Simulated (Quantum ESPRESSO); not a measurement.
# Energy and gap at +3 % biaxial strain: 1T-CaBr2, 1 layer

Method. Quantum ESPRESSO 7.5 driven by ASE, PBE, GBRV ultrasoft, ESM (bc1); atomic heights clamped; cell area 15.844 Å² at zero strain.

| strain (%) | energy (meV a cell) | gap on the mesh (eV) |
| --- | --- | --- |
| −3 | 44.70 | 4.941 |
| −1.5 | 11.58 | 4.990 |
| 0 | 0.00 | 5.026 |
| +1.5 | 7.78 | 5.012 |

**Question.** What are energy and gap at +3 %, and how stiff is the sheet?

**Worked estimate.** About zero, E'' = (11.58 + 7.78 − 2 × 0.00)/1.5² = 8.60 meV per %² and E' = (7.78 − 11.58)/3 = −1.27 meV per %. With E = A K ε², where K = (C11 + C22)/2 + C12 (C11 + C12 for a hexagonal sheet), K = 8.60 × 10/(2 × 15.844) × 16.02 = 44 N/m. The parabola gives E(+3 %) = 0.00 + 3 × (−1.27) + 4.5 × 8.60 = 34.9 meV. Continuing the last slope, the gap is 2 × 5.012 − 5.026 = 4.998 eV.

**Check.** E = 32.9 meV and the gap 4.988 eV. The parabola misses by +2.0 meV, too high, since bonds soften under tension. The gap's line misses by +0.010 eV.

**Limits.** Clamped heights stiffen sheets with several planes. Semilocal gap, no spin-orbit coupling.

Measured cost: 3.7 min on 4 MPI ranks of Arm Neoverse V2, shared host (Quantum ESPRESSO, whole script of 5 runs, PBE, CaBr2, k-mesh 12×12×1, cutoff 40 Ry).
